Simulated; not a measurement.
# ZrN(001) slab, 2 layers: from the cell to its phonons, part 2 of 3

Aim: the vibrations of ZrN(001) slab, 2 layers, their spectra, and whether the structure is stable.

DFT PBEsol, scalar-relativistic, plane waves, PAW.

So far. Step 2 (Rough relaxation): The program solves this slab on a cell height of its own, 28.4 Å, in place of the one typed.

### 4. Tight relaxation

Phonons need a cell at rest on their own settings, so the relaxation is repeated with tight tolerances on forces and stress on the k mesh and occupations of the first response run.

The input, input.yaml:

```yaml
crystal:
  lattice:
    - [2.218107239, 2.218107239, 0.0]
    - [-2.218107239, 2.218107239, 0.0]
    - [0.0, 0.0, 28.38002776]
  atoms:
    - { symbol: "N", position: [0.5, 0.5, 0.226743515] }
    - { symbol: "N", position: [0.0, 0.0, 0.3120156479] }
    - { symbol: Zr, position: [0.0, 0.0, 0.2318325181] }
    - { symbol: Zr, position: [0.5, 0.5, 0.3069266448] }
  periodic: [true, true, false]
kpoints:
  mp_grid: { grid: [12, 12, 1] }
hamiltonian:
  xc: pbesol
scf:
  occupations: { method: methfessel_paxton, width: 0.15 }
output:
  forces: true
  stress: true
  eigenvalues: true
  write_density: true
  write_potential: true
  elf: true
  volumetric_format: npy
relax:
  adjacent_minimum: "off"
  f_tol: 0.001
  max_steps: 60
  cell: { stress_2d_tol: 0.002 }
```

Command:

```bash
dft run input.yaml --threads 8 --pin off --max-ram 14336MiB --backend cpu --events-out ev --progress --plain --runs-dir out
```

Numbers of over 12 decimals in the logs are rounded to 6 here.

The log of the run:

```text
[...]
Crystal: 4 atoms, lattice volume = 279.259 Å³
Basis set: ecut = 420 eV, 5479 PW (Γ), exchange–correlation on 48×48×384 points (8 copies of the dense FFT grid, shifted against one another)
Bands: 21, of which v1, the nominal top of the filled ones, is band 17 counted from 1 (16 counted from 0)
Symmetry: 16 space group operations
[...]
k-points: 28 of 144
[...]
--- Relaxed structure (4 steps of the walk, 3 accepted, 1 SCFs on fresh bases) ---
[...]
cell:  # Å, volume = 279.2370 Å³
    - [2.218018, 2.218018, 0.0]
    - [-2.218018, 2.218018, 0.0]
    - [0.0, 0.0, 28.38002776]
  atoms:
    - { symbol: N, position: [0.5, 0.5, 0.226697] }
    - { symbol: N, position: [0, 0, 0.312062] }
    - { symbol: Zr, position: [0, 0, 0.231848] }
    - { symbol: Zr, position: [0.5, 0.5, 0.306912] }
[key lines of the parts left out:]
SCF converged after 6 iterations
Free energy (F): -9019.939570 eV
Fermi energy:    -2.628014 eV
P = ½ c Tr σ = -0.0002 N/m
```

The job ended after 12 s (8 threads of Arm Neoverse V1, shared host; peak memory 0.74 GiB).

Little changed from the start: no atom moved by 0.005 Å and no cell edge by 0.1 %.

Valence density in the ac plane at fractional y = 0.000, with atoms of N and Zr within 0.2 Å of it. It is the smooth field of the valence electrons, not physical close to the nuclei.

Ten steps, logarithmic in the rise over the least value, from '0' (0.0 e/Å³) to '9' (3.5 e/Å³), each cell a mean:
```
0000000000000000
0000000000000000
0000000000000000
0000000000000000
0000000000000000
0000000000000000
0000000000000000
0000000000000000
0000000000000000
0000000000000000
0000000000000000
0000000000000000
0000000000000000
0000000000000000
0000000000000000
5554332222233455
9987654434456789
8776544333445677
9999754333457999
4443222111222344
0000000000000000
0000000000000000
0000000000000000
0000000000000000
```
Columns run along a (3.1 Å), rows up along c (28.4 Å). Atoms in or near the plane, at fractional coordinates: N at (0.00, 0.31), Zr at (0.00, 0.23).

Electrostatic potential energy in the ac plane at fractional y = 0.000, with atoms of N and Zr within 0.2 Å of it. With pseudopotentials it is smooth inside the atoms' cores, unlike the true potential.

Values in eV, 24 rows by 16 columns, each cell a mean:
```
  0   0   0   0   0   0   0   0   0   0   0   0   0   0   0   0
  0   0   0   0   0   0   0   0   0   0   0   0   0   0   0   0
  0   0   0   0   0   0   0   0   0   0   0   0   0   0   0   0
  0   0   0   0   0   0   0   0   0   0   0   0   0   0   0   0
  0   0   0   0   0   0   0   0   0   0   0   0   0   0   0   0
  0   0   0   0   0   0   0   0   0   0   0   0   0   0   0   0
  0   0   0   0   0   0   0   0   0   0   0   0   0   0   0   0
  0   0   0   0   0   0   0   0   0   0   0   0   0   0   0   0
  0   0   0   0   0   0   0   0   0   0   0   0   0   0   0   0
  0   0   0   0   0   0   0   0   0   0   0   0   0   0   0   0
  0   0   0   0   0   0   0   0   0   0   0   0   0   0   0   0
  0   0   0   0   0   0   0   0   0   0   0   0   0   0   0   0
  0   0   0   0   0   0   0   0   0   0   0   0   0   0   0   0
  0   0   0   0   0   0   0   0   0   0   0   0   0   0   0   0
  0   0   0   0   0   0   0   0   0   0   0   0   0   0   0   0
 -6  -5  -3  -1   0  -1  -1  -1  -1  -1  -1  -1   0  -1  -3  -5
-35 -34 -31 -18  -5  -3  -3  -4  -4  -4  -3  -3  -5 -18 -31 -34
-22 -21 -18 -14 -10  -6  -4  -3  -3  -3  -4  -6 -10 -14 -18 -21
-37 -37 -36 -35 -28 -15  -8  -5  -4  -5  -8 -15 -28 -35 -36 -37
-11 -11  -9  -7  -5  -3  -2  -1  -1  -1  -2  -3  -5  -7  -9 -11
 -1  -1  -1  -1   0   0   0   0   0   0   0   0   0  -1  -1  -1
  0   0   0   0   0   0   0   0   0   0   0   0   0   0   0   0
  0   0   0   0   0   0   0   0   0   0   0   0   0   0   0   0
  0   0   0   0   0   0   0   0   0   0   0   0   0   0   0   0
```
Columns run along a (3.1 Å; values clipped at the 3rd and 97th percentile), rows up along c (28.4 Å). Atoms in or near the plane, at fractional coordinates: N at (0.00, 0.31), Zr at (0.00, 0.23).

ELF in the ac plane at fractional y = 0.000, with atoms of N and Zr within 0.2 Å of it. It is the smooth field of the valence electrons, not physical close to the nuclei.

Values, 24 rows by 16 columns, each cell a mean:
```
0.00 0.00 0.00 0.00 0.00 0.00 0.00 0.00 0.00 0.00 0.00 0.00 0.00 0.00 0.00 0.00
0.00 0.00 0.00 0.00 0.00 0.00 0.00 0.00 0.00 0.00 0.00 0.00 0.00 0.00 0.00 0.00
0.00 0.00 0.00 0.00 0.00 0.00 0.00 0.00 0.00 0.00 0.00 0.00 0.00 0.00 0.00 0.00
0.00 0.00 0.00 0.00 0.00 0.00 0.00 0.00 0.00 0.00 0.00 0.00 0.00 0.00 0.00 0.00
0.00 0.00 0.00 0.00 0.00 0.00 0.00 0.00 0.00 0.00 0.00 0.00 0.00 0.00 0.00 0.00
0.00 0.00 0.00 0.00 0.00 0.00 0.00 0.00 0.00 0.00 0.00 0.00 0.00 0.00 0.00 0.00
0.00 0.00 0.00 0.00 0.00 0.00 0.00 0.00 0.00 0.00 0.00 0.00 0.00 0.00 0.00 0.00
0.00 0.00 0.00 0.00 0.00 0.00 0.00 0.00 0.00 0.00 0.00 0.00 0.00 0.00 0.00 0.00
0.00 0.00 0.00 0.00 0.00 0.00 0.00 0.00 0.00 0.00 0.00 0.00 0.00 0.00 0.00 0.00
0.00 0.00 0.00 0.00 0.00 0.00 0.00 0.00 0.00 0.00 0.00 0.00 0.00 0.00 0.00 0.00
0.00 0.00 0.00 0.00 0.00 0.00 0.00 0.00 0.00 0.00 0.00 0.00 0.00 0.00 0.00 0.00
0.00 0.00 0.00 0.00 0.00 0.00 0.00 0.00 0.00 0.00 0.00 0.00 0.00 0.00 0.00 0.00
0.00 0.00 0.00 0.00 0.00 0.00 0.00 0.00 0.01 0.00 0.00 0.00 0.00 0.00 0.00 0.00
0.01 0.01 0.01 0.01 0.01 0.01 0.01 0.02 0.02 0.02 0.01 0.01 0.01 0.01 0.01 0.01
0.05 0.05 0.05 0.05 0.05 0.05 0.05 0.05 0.05 0.05 0.05 0.05 0.05 0.05 0.05 0.05
0.55 0.55 0.54 0.51 0.45 0.35 0.25 0.17 0.15 0.17 0.25 0.35 0.45 0.51 0.54 0.55
0.37 0.50 0.73 0.81 0.75 0.59 0.35 0.20 0.16 0.20 0.35 0.59 0.75 0.81 0.73 0.50
0.52 0.52 0.49 0.43 0.32 0.24 0.23 0.25 0.27 0.25 0.23 0.24 0.32 0.43 0.49 0.52
0.41 0.54 0.74 0.77 0.58 0.25 0.11 0.13 0.16 0.13 0.11 0.25 0.58 0.77 0.74 0.54
0.22 0.21 0.17 0.11 0.07 0.07 0.09 0.13 0.14 0.13 0.09 0.07 0.07 0.11 0.17 0.21
0.01 0.01 0.02 0.02 0.03 0.03 0.04 0.04 0.04 0.04 0.04 0.03 0.03 0.02 0.02 0.01
0.02 0.02 0.02 0.02 0.02 0.02 0.02 0.02 0.02 0.02 0.02 0.02 0.02 0.02 0.02 0.02
0.00 0.00 0.00 0.00 0.00 0.00 0.00 0.00 0.00 0.00 0.00 0.00 0.00 0.00 0.00 0.00
0.00 0.00 0.00 0.00 0.00 0.00 0.00 0.00 0.00 0.00 0.00 0.00 0.00 0.00 0.00 0.00
```
Columns run along a (3.1 Å), rows up along c (28.4 Å). Atoms in or near the plane, at fractional coordinates: N at (0.00, 0.31), Zr at (0.00, 0.23).

The largest force component left is 0.062 meV/Å, within the tolerances set.

### 5. Linear response at the zone centre

The zone centre comes first: it holds the modes that light can see, as far as symmetry allows. No field response is asked, since the mesh shows no gap.

input.yaml, the sections that differ from step 4:

```yaml
crystal:
  lattice:
    - [2.2180179138, 2.2180179138, 0.0]
    - [-2.2180179138, 2.2180179138, 0.0]
    - [0.0, 0.0, 28.38002776]
  atoms:
    - { symbol: "N", position: [0.5, 0.5, 0.2266972644] }
    - { symbol: "N", position: [0.0, 0.0, 0.3120618985] }
    - { symbol: Zr, position: [0.0, 0.0, 0.2318475232] }
    - { symbol: Zr, position: [0.5, 0.5, 0.3069116397] }
  periodic: [true, true, false]
output:
  eigenvalues: true
phonons:
  method: dfpt
# kpoints, hamiltonian, scf: as in step 4
# relax: removed
```

The log of the run:

```text
Warning: crystal.symmetry: narrowed to the stabiliser of the run's FFT grids — unitary ops 16 → 8. A phonons.method: dfpt run fills in the rows of the dynamical matrix that it does not solve by its symmetry operations, which is exact only for operations that map its FFT grids onto themselves: filled in by any other, the frequencies could depend on the order in which like atoms are typed, or, by more than the grids' own error, on where the crystal sits among the grids' points. Excluded: 8 operations. The run can therefore solve more perturbations, solve them on more k-points, or both, and cost more. [rest of the remark cut]
[...]
Crystal: 4 atoms, lattice volume = 279.237 Å³
Basis set: ecut = 420 eV, 5479 PW (Γ), exchange–correlation on 48×48×384 points (8 copies of the dense FFT grid, shifted against one another)
Bands: 21, of which v1, the nominal top of the filled ones, is band 17 counted from 1 (16 counted from 0)
Symmetry: 16 space group operations
k-points: 43 of 144 (irreducible under 2 space group operations, time reversal used)
[...]
SCF iter   1: F=—  HF=-9019.948319 eV  |F-HF|=—  |Δ(HF+E_count)|=         —  Δρ=3.85e-3  dr2=6.24e-2  ethr=1.77e-3  ⟨swp⟩=9.7  Hψ=6589  notcnv=0
[...]
SCF iter  11: F=-9019.939570 eV  HF=-9019.939570 eV  |F-HF|=3.82e-11  |Δ(HF+E_count)|=  1.46e-10  S|Δr|=    0.00e0  Δρ=2.17e-8  dr2=2.11e-12  ethr=1.00e-12  ⟨swp⟩=15.0  Hψ=7381  notcnv=0
SCF 1 converged in 11 iterations: F = -9019.939570 eV  dr2 = 2.11e-12
[...]
DFPT response loops at Γ: preconditioner auto → none (partly filled bands, converged f_vac=0.766); β = 0.50; Broyden in place of MSR1
SCF converged after 11 iterations
[...]
Free energy (F): -9019.939570 eV
[...]
Internal energy: -9019.939835 eV  (E = F + TS)
E sigma→0 (E₀):  -9019.939636 eV
Entropy (-TS):   0.000264 eV (0.066 meV/atom)
Fermi energy:    -2.628015 eV
[...]
--- Band table (eV; the first three rows and the last of 43) ---
  k-point 0: bands = [... 13 lower, -5.0408, -5.0408, -4.9715, -4.9715, -3.6654, -2.8843, -1.6573, -1.6573]
  k-point 1: bands = [... 13 lower, -5.5324, -5.3796, -5.2719, -4.5537, -3.2377, -2.8059, -1.7213, -1.5945]
  k-point 2: bands = [... 13 lower, -6.3290, -6.1023, -5.9520, -3.7724, -2.5759, -2.4052, -1.7685, -1.4086]
  k-point 42: bands = [... 13 lower, -6.0230, -5.9974, -5.9974, -4.6601, -4.6601, 0.3052, 0.3052, 0.8450]
--- Phonons (Γ-DFPT): 8 representative perturbations + reference, on 43 of 144 k-points (Σ response iterations 41) ---
  ASR residual: 1.623e-5 → 0.000e0 eV/Å²; symmetrization residual: 3.496e-6 eV/Å²
  The last average, over the group as it would stand without the narrowing to the FFT grids, took up to 2.647e-6 eV/Å² of the zone centre's force constants
  ASR residual per site (eV/Å²): 8.58e-6 9.59e-6 1.62e-5 1.05e-5
  Γ frequencies (cm⁻¹): 0.00 0.00 0.00 154.91 154.91 208.97 364.56 464.30 498.03 498.03 529.60 529.60
  non-analytic LO–TO correction: not included (Born effective charges unavailable; polar crystals: no LO–TO splitting at Γ)
```

It took 42 s on 8 threads; peak memory 1.4 GiB; 5 min of CPU time.

Reading the cycles: dr2 is the Hartree energy of the density residual (eV), the measure of convergence; HF is the Harris–Foulkes estimate of the energy, which meets the free energy F at convergence.

Numbers from this step:

| Item | Value |
| --- | --- |
| sum-rule residual before enforcement | 1.62e-5 eV/Å² |
| point group | 4/mmm |
| highest optical mode at the zone centre (no LO-TO term) | 529.6 cm⁻¹ |
| lowest optical zone-centre mode | 154.9 cm⁻¹ |

Patterns of degenerate modes are one choice out of their space. The modes at Γ (shares of kinetic energy by element, %):

```tsv
mode	frequency (cm⁻¹)	symmetry	N %	Zr %
1	0.0	acoustic	13	87
2	0.0	acoustic	13	87
3	0.0	acoustic	13	87
4	154.9	Eg	10	90
5	154.9	Eg	10	90
6	209.0	A1g	3	97
7	364.6	A1g	97	3
8	464.3	A2u	87	13
9	498.0	Eg	90	10
10	498.0	Eg	90	10
11	529.6	Eu	87	13
12	529.6	Eu	87	13
```

Displacements in mode 5 (154.9 cm⁻¹), the largest set to 1:
```
N1   0.00  0.85  0.00
N2   0.00 -0.85  0.00
Zr3  0.00  1.00  0.00
Zr4  0.00 -1.00  0.00
```

Displacements in mode 11 (529.6 cm⁻¹), the largest set to 1:
```
N1   0.00  1.00  0.00
N2   0.00  1.00  0.00
Zr3  0.00 -0.15  0.00
Zr4  0.00 -0.15  0.00
```

Before it was imposed, the acoustic sum rule was missed by 1.6e-5 eV/Å². Small misses are needed for a sound result but don't prove that mesh and cutoff are converged. The lowest optical mode is real, 155 cm⁻¹.

(Continued in part 3 of 3.)

[Logs are printed without paths, hosts, clocks, repeated set-up lines and the standing remarks that a program may print on its own settings, such as how far it seeks lower states.]

[Hosts, paths, dates, database ids (printed as entryN), source tags and the programs' standing remarks are cut or masked in the printed files.]
